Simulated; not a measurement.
# Barriers and T(E) in SiC/TaC, part 3 of 5

Aim: where the metal's Fermi level sits in the semiconductor's gap in SiC/TaC, and what the stack passes. The semiconductor is SiC zinc blende(111), undoped, with its far face capped by hydrogen, and the metal is TaC rock salt(111), in direct contact. After relaxation the nearest pair at the metal is C–Si at 2.35 Å, at a slant. The common net has a side of 3.097 Å, which strains the semiconductor by +0.0 % and the metal by -2.2 %, against typed lattice constants near PBE's. The first steps treat the bulk crystals alone.

PBE DFT, plane waves, PAW files (the session's first sound run).

So far. Step 4 (Relaxing the interfaces): The largest force component on a free atom ends at 0.014 eV/Å. The work functions of the outer faces are 3.78 and 7.05 eV.

### 5. T(E) from the semiconductor into the metal, atomic planes in the barrier 6, gap between the electrodes 9.21 Å

This step: PBE DFT, plane waves, PAW files; ballistic transmission by layer matching between semi-infinite leads.

System of this step: SiC/TaC. The cell holds 46 atoms: 23 C, 13 Si, 9 Ta and 1 H. Its edges and angles: a = 3.097 Å, b = 3.097 Å, c = 85.207 Å, α = 90.0°, β = 90.0°, γ = 120.0°. Regions: left electrode, 20 atoms (10 C and 10 Si); barrier, 6 atoms (3 C and 3 Si); right electrode, 19 atoms (10 C and 9 Ta). Vacuum lies along c.

The semiconductor is one lead and the metal the other. The lead's open channels mark its band edges against the Fermi level.

Input file input.yaml:

```yaml
crystal:
  lattice:
    - [3.097, 0.0, 0.0]
    - [-1.5485, 2.6820806755, 0.0]
    - [0.0, 0.0, 85.2073763053]
  atoms:
    - { symbol: C, position: [0.66666667, 0.33333333, 0.1772147043] }
    - { symbol: Si, position: [0.0, 0.0, 0.1846331857] }
    - { symbol: C, position: [0.0, 0.0, 0.2068913889] }
    - { symbol: Si, position: [0.33333333, 0.66666667, 0.2143098703] }
    - { symbol: C, position: [0.33333333, 0.66666667, 0.2365680735] }
    - { symbol: Si, position: [0.66666667, 0.33333333, 0.2439865549] }
    - { symbol: C, position: [0.66666667, 0.33333333, 0.2662447581] }
    - { symbol: Si, position: [0.0, 0.0, 0.2736632395] }
    - { symbol: C, position: [0.0, 0.0, 0.2959214427] }
    - { symbol: Si, position: [0.33333333, 0.66666667, 0.3033399241] }
    - { symbol: C, position: [0.33333333, 0.66666667, 0.3255981273] }
    - { symbol: Si, position: [0.66666667, 0.33333333, 0.3330166086] }
    - { symbol: C, position: [0.66666667, 0.33333333, 0.3552748118] }
    - { symbol: Si, position: [0.0, 0.0, 0.3626932932] }
    - { symbol: C, position: [0.0, 0.0, 0.3849514964] }
    - { symbol: Si, position: [0.33333333, 0.66666667, 0.3923699778] }
    - { symbol: C, position: [0.33333333, 0.66666667, 0.414628181] }
    - { symbol: Si, position: [0.66666667, 0.33333333, 0.4220466624] }
    - { symbol: C, position: [0.66666667, 0.33333333, 0.4442880706] }
    - { symbol: Si, position: [0.0, 0.0, 0.4517259077] }
    - { symbol: C, position: [0.0, 0.0, 0.4739628718] }
    - { symbol: Si, position: [0.33333333, 0.66666667, 0.4814176196] }
    - { symbol: C, position: [0.33333333, 0.66666667, 0.5036419287] }
    - { symbol: Si, position: [0.66666667, 0.33333333, 0.5111703757] }
    - { symbol: C, position: [0.66666667, 0.33333333, 0.5333401757] }
    - { symbol: Si, position: [0.0, 0.0, 0.5419063787] }
    - { symbol: C, position: [0.33333333, 0.66666667, 0.5597559379] }
    - { symbol: Ta, position: [0.66666667, 0.33333333, 0.5741727118] }
    - { symbol: C, position: [0.0, 0.0, 0.5892598527] }
    - { symbol: Ta, position: [0.33333333, 0.66666667, 0.6046620479] }
    - { symbol: C, position: [0.66666667, 0.33333333, 0.6200642431] }
    - { symbol: Ta, position: [0.0, 0.0, 0.6354664384] }
    - { symbol: C, position: [0.33333333, 0.66666667, 0.6508686336] }
    - { symbol: Ta, position: [0.66666667, 0.33333333, 0.6662708288] }
    - { symbol: C, position: [0.0, 0.0, 0.681673024] }
    - { symbol: Ta, position: [0.33333333, 0.66666667, 0.6970752192] }
    - { symbol: C, position: [0.66666667, 0.33333333, 0.7124774144] }
    - { symbol: Ta, position: [0.0, 0.0, 0.7278796096] }
    - { symbol: C, position: [0.33333333, 0.66666667, 0.7432818048] }
    - { symbol: Ta, position: [0.66666667, 0.33333333, 0.758684] }
    - { symbol: C, position: [0.0, 0.0, 0.7740861953] }
    - { symbol: Ta, position: [0.33333333, 0.66666667, 0.7894883905] }
    - { symbol: C, position: [0.66666667, 0.33333333, 0.8048905857] }
    - { symbol: Ta, position: [0.0, 0.0, 0.8202927809] }
    - { symbol: C, position: [0.33333333, 0.66666667, 0.8356949761] }
    - { symbol: H, position: [0.66666667, 0.33333333, 0.1643050239] }
kpoints:
  mp_grid: { grid: [12, 12, 1] }
scf:
  occupations: { method: fermi_dirac, width: 0.1 }
  max_iter: 150
hamiltonian:
  xc: pbe
efield:
  axis: 3
  dipole_correction: true
output:
  transmission:
    kmesh: [18, 18]
    e_range: [-2.5, 2.5]
    de: 0.05
    leads: [[8, 10], [35, 37]]
  dos: { projected: true, e_range: [-6, 5], de: 0.05 }
  write_potential: true
  write_density: true
  volumetric_format: npy
  elf: true
```

On the command line:

```console
$ dft run input.yaml --threads 4 --pin off --max-ram 12288MiB --backend cpu --events-out ev --progress --plain --runs-dir out
```

Numbers of over 12 decimals in the logs are rounded to 6 here.

The program printed:

```text
[...]
Crystal: 46 atoms, lattice volume = 707.767 Å³
Basis set: ecut = 420 eV, 13761 PW (Γ)
Bands: 177, of which v1, the nominal top of the filled ones, is band 131 counted from 1 (130 counted from 0)
Symmetry: 6 space group operations
[...]
k-points: 19 of 144 (time reversal used)
[...]
SCF iter   1: F=—  HF=-103453.703948 eV  |F-HF|=—  |Δ(HF+E_count)|=         —  Δρ=7.85e-3  dr2=2.90e1  ethr=1.77e-3  p=-0.164 e·Å  D=-4.20e-2 V/Å  ΔV_dip=3.58 eV  dr2_dipole=5.05e0  V_vac-E_F(+/−)=6.09/2.51 eV  ⟨swp⟩=10.6  Hψ=19644  notcnv=0  defer=170
[...]
SCF iter  22: F=-103453.440972 eV  HF=-103453.440972 eV  |F-HF|=2.32e-8  |Δ(HF+E_count)|=   1.04e-7  Δρ=8.92e-7  dr2=1.84e-8  ethr=3.82e-11  p=-0.133 e·Å  D=-3.40e-2 V/Å  ΔV_dip=2.90 eV  dr2_dipole=1.45e-8  V_vac-E_F(+/−)=6.67/3.77 eV  ⟨swp⟩=21.4  Hψ=16421  notcnv=0
SCF 1 converged in 22 iterations: F = -103453.440972 eV  dr2 = 1.84e-8
[...]
transmission: 211 of 2109 steps passed
transmission: 423 of 2109 steps passed
[...]
transmission: 2109 of 2109 steps passed
WARN: The output density's exchange-correlation potential varies sharply where the density is thin. Do not read a vacuum level from v_tot or v_xc, or from such a field of the output density. On a cell that repeats whose density bears no net charge and no dipole along the vacuum's axis use v_es (v_loc + v_h of the components); under efield.dipole_correction with no amplitude use v_es + v_field, which holds any externa [...]
SCF converged after 22 iterations
Free energy (F): -103453.440972 eV
[...]
Internal energy: -103453.195048 eV  (E = F + TS)
E sigma→0 (E₀):  -103453.318010 eV
Entropy (-TS):   -0.245924 eV (-5.346 meV/atom)
Fermi energy:    7.694893 eV
Dipole field:    D = -0.034067 V/Å  (p = -0.133248 e·Å, saw-weighted, corrected)
Work function:   Φ+ = 6.6704 eV   Φ− = 3.7677 eV
[...]
--- Band table (eV; the first three rows and the last of 19) ---
  k-point 0: bands = [... 127 lower, 7.3806, 7.5496, 7.5496, 7.6722, 7.6750, 7.6750, 7.8785, 7.8785, ... 42 higher]
  k-point 1: bands = [... 127 lower, 7.3033, 7.3125, 7.5172, 7.6987, 7.7676, 7.9595, 8.0781, 8.3539, ... 42 higher]
  k-point 2: bands = [... 127 lower, 7.1036, 7.1130, 7.3332, 7.4603, 7.5676, 7.8088, 8.0858, 8.3235, ... 42 higher]
  k-point 18: bands = [... 127 lower, 7.0279, 8.5883, 8.6090, 8.6109, 8.8412, 8.9395, 8.9484, 9.1316, ... 42 higher]
--- Transmission ---
  basis      : 73 plane waves across, 57 finite elements along
  points     : 37, standing for a mesh of 18 x 18
  energies   : 101 from -2.500000 to 2.500000 eV about the Fermi level, 0.050000 eV apart; the leads are filled to 0.000000 eV, and channels, transmission and decay are at 0.000000 eV
  crystal 0  : C1Si1, at the sites [8, 10], period 2.5287 Å, over 31.61 Å; its Hamiltonian steps by up to 33.0 meV: too much for a lead, lay more layers or, if its atoms are ordered, name the step of that order
    offset         : up to 0.0000 Å between an atom of the period and one for which it stands
    channels       : 0.000000e0 a spin
    conductance    : none, the energies end too early or step too widely for 300 K: set another output.transmission.e_range or a lower de, or, where they end at an eighth of basis.ecutwfc, a higher one
    slowest decay  : 0.1325 /Å at (0.0000, 0.0000)
  crystal 1  : Ta1C1, at the sites [35, 37], period 2.6248 Å, over 22.31 Å; its Hamiltonian steps by up to 19.2 meV
[...]
channels       : 1.203704e0 a spin
[...]
slowest decay  : 0.3109 /Å at (0.3333, 0.3333)
  junction   : crystal 0 to crystal 1, 31.54 to 59.27 Å
    transmission   : 0.000000e0 a spin
[...]
```

The job ended after 5.3 min (4 threads of Arm Neoverse V2, shared host; peak memory 4.2 GiB; 21 min of CPU time).

In the SCF lines HF is the Harris–Foulkes energy and dr2 the Hartree energy of the density residual, in eV; the loop may stop once dr2 is under the threshold and the program's other checks hold. Hψ counts applications of the Hamiltonian.

This step gave:

| Item | Value |
| --- | --- |
| free energy | -103453.4410 eV |
| Fermi energy | 7.695 eV |
| level to which the leads are filled | 0 eV from the Fermi level |
| transmission at the Fermi level (a spin, zone mean) | 0 |
| channels of the lower lead | 0 |
| channels of the upper lead | 1.204 |
| potential step in the lower lead | 33 meV |
| potential step in the upper lead | 19.2 meV |
| work function, upper face | 6.670 eV |
| work function, lower face | 3.768 eV |
| dipole moment | -0.1332 e·Å |
| dipole field | -0.03407 V/Å |

One spin. The transmission, zone mean by energy, zero at the Fermi level:

```
energy (eV)  transmission, zone mean
      -2.50                    0.250
      -2.35                    0.221
      -2.30                    0.223
      -2.25                    0.209
      -2.10                    0.132
      -1.95                    0.177
      -1.80                    0.243
      -1.70                    0.247
      -1.55                    0.287
      -1.45                    0.321
      -1.40                    0.278
      -1.30                    0.283
      -1.15                    0.220
      -1.00                    0.169
      -0.90                    0.169
      -0.75                    0.134
      -0.60                    0.120
      -0.45                   0.0690
      -0.35                   8.5e-4
      -0.20                        0
      -0.05                        0
       0.00                        0
       0.05                        0
       0.20                        0
       0.35                        0
       0.45                        0
       0.60                        0
       0.75                        0
       0.90                        0
       1.00                        0
       1.15                   8.1e-5
       1.30                   6.0e-4
       1.40                   9.5e-4
       1.55                  0.00190
       1.70                  0.00337
       1.80                  0.00500
       1.95                  0.00811
       2.10                   0.0170
       2.25                   0.0146
       2.35                   0.0239
       2.50                   0.0413
```

One spin. The open channels, zone mean by energy, zero at the Fermi level:

```
energy (eV)  lower lead  upper lead
     -2.400        1.63       0.389
     -2.200        1.67       0.333
     -2.000        1.52       0.333
     -1.800        1.41       0.380
     -1.600        1.35       0.552
     -1.400        1.10       0.645
     -1.200       0.769       0.830
     -1.000       0.583       0.880
     -0.800       0.435       0.917
     -0.600       0.287        1.06
     -0.400      0.0648        1.06
     -0.200           0        1.11
      0.000           0        1.20
      0.200           0        1.28
      0.400           0        1.37
      0.600           0        1.43
      0.800           0        1.43
      1.000           0        1.65
      1.200      0.0278        1.77
      1.400      0.0648        1.84
      1.600       0.120        1.54
      1.800       0.176        1.86
      2.000       0.213        2.06
      2.200       0.306        2.14
      2.400       0.343        2.25
```

Projected DOS an atom over height of the atomic layer and energy from the Fermi level. Layers: H C Si C Si C Si C Si C Si C Si C Si C Si C Si C Si C Si C Si C Si C Ta C Ta C Ta C Ta C Ta C Ta C Ta C Ta C Ta C; projections on atoms miss part of the total, and the computed bands can run out at the top of the range; a column is the mean of 3 neighbouring layers, the last of those left over.

Ten even steps from '_' (0.00 states/eV) to '@' (1.63 states/eV), each cell a mean:
```
........::..::....--::..::..++::
....::............==++--++--++..
..________________--**==**==++..
____..__..______..--++--++--==..
________________..--++--++--++::
__________________::++--++::--::
__________________::--::--::::..
__________________..::::--::::::
__________________..::::::::::--
__________________..::..::....++
__________________......::..::%%
__..__..__....::::--........::++
..::..::..::..----==........::**
..--::--::--::--....________..--
::--::--::--::--....__..__....--
::--::--::--::--::......__..::==
..----------::--::::............
..--::--::--::::::::::::::::--__
..::::::::::::::::==========**..
::::::::..::..::..**@@@@@@@@**__
::::::::..::..::::--++++++**--__
__..........__....::::::::::::__
```
Columns: height of the atomic layer (Å) from 14.9 to 71.2 (not evenly spaced); rows upwards: energy from the Fermi level (eV) from -6 to 5.

Valence density in the ca plane at fractional y = 0.333, with atoms of C and Si and Ta and H within 0.2 Å of it. It is the smooth field of the valence electrons, not physical close to the nuclei.

Values in e/Å³, 5 rows by 16 columns, each cell a mean:
```
0.0 0.0 0.0 0.0 0.0 0.0 0.0 0.3 0.9 0.5 0.1 0.2 0.1 0.3 0.3 0.6
0.0 0.0 0.0 0.0 0.0 0.0 0.0 1.0 1.7 0.7 0.1 0.1 0.1 0.2 0.2 1.1
0.0 0.0 0.0 0.0 0.0 0.0 0.0 0.3 1.0 0.5 0.1 0.2 0.1 0.3 0.3 0.6
0.0 0.0 0.0 0.0 0.0 0.0 0.0 0.0 0.3 0.3 0.3 0.6 0.3 0.4 0.3 0.2
0.0 0.0 0.0 0.0 0.0 0.0 0.0 0.0 0.3 0.3 0.3 0.6 0.3 0.4 0.3 0.2
```
Columns run along c (16.0 Å, from fractional 0.08 to 0.26 of the cell), rows up along a (3.1 Å). Atoms in or near the plane, at fractional coordinates: C at (0.18, 0.67), Si at (0.24, 0.67), H at (0.16, 0.67).

ELF in the ca plane at fractional y = 0.333, with atoms of C and Si and Ta and H within 0.2 Å of it. It is the smooth field of the valence electrons, not physical close to the nuclei.

Ten even steps from '0' (0.05) to '9' (0.92), each cell a mean:
```
45411257753577897313323553244211378752112431
01000133214996477200127567212124775686211214
00000121134994046200037227301125760277311115
11100144323887577201126666212113676675212213
56421257753567887323422442244211367752113442
89742457862113565356763112575222124311213664
99843456752001333467875324775233112212323676
89732367863124675346763112565212125422213664
```
Columns run along c (16.0 Å, from fractional 0.47 to 0.66 of the cell), rows up along a (3.1 Å). Atoms in or near the plane, at fractional coordinates: Si at (0.51, 0.67), C at (0.53, 0.67), Ta at (0.57, 0.67), C at (0.62, 0.67).

Electrostatic potential energy in the ca plane at fractional y = 0.333, with atoms of C and Si and Ta and H within 0.2 Å of it. With pseudopotentials it is smooth inside the atoms' cores, unlike the true potential.

Ten even steps from '0' (-46 eV) to '9' (13 eV), each cell a mean:
```
99999999999999999999878899999989999755689878
99999999999999999867413899999999998400277313
99999999999999999614101799999999997300166101
99999999999999999877414899999999998510378424
99999999999999999999888899999889999866789888
99999999999999999999988789998878999888999988
99999999999999999999987788998778999999999987
99999999999999999999988889998888999888899988
```
Columns run along c (16.0 Å, from fractional 0.09 to 0.27 of the cell; values clipped at the 3rd and 97th percentile), rows up along a (3.1 Å). Atoms in or near the plane, at fractional coordinates: C at (0.18, 0.67), Si at (0.24, 0.67), C at (0.27, 0.67), H at (0.16, 0.67).

The semiconductor's channels close between -0.35 and +1.05 eV. In the worse lead the potential repeats within 33 meV, which the program flags as too much for a lead, so a field runs through the lead, as a polar stacking gives, or the lead is short.

[end of part 3 of 5]

[Logs are printed without paths, hosts, clocks, repeated set-up lines and the standing remarks that a program may print on its own settings, such as how far it seeks lower states.]

[Hosts, paths, dates, database ids (printed as entryN), source tags and the programs' standing remarks are cut or masked in the printed files.]
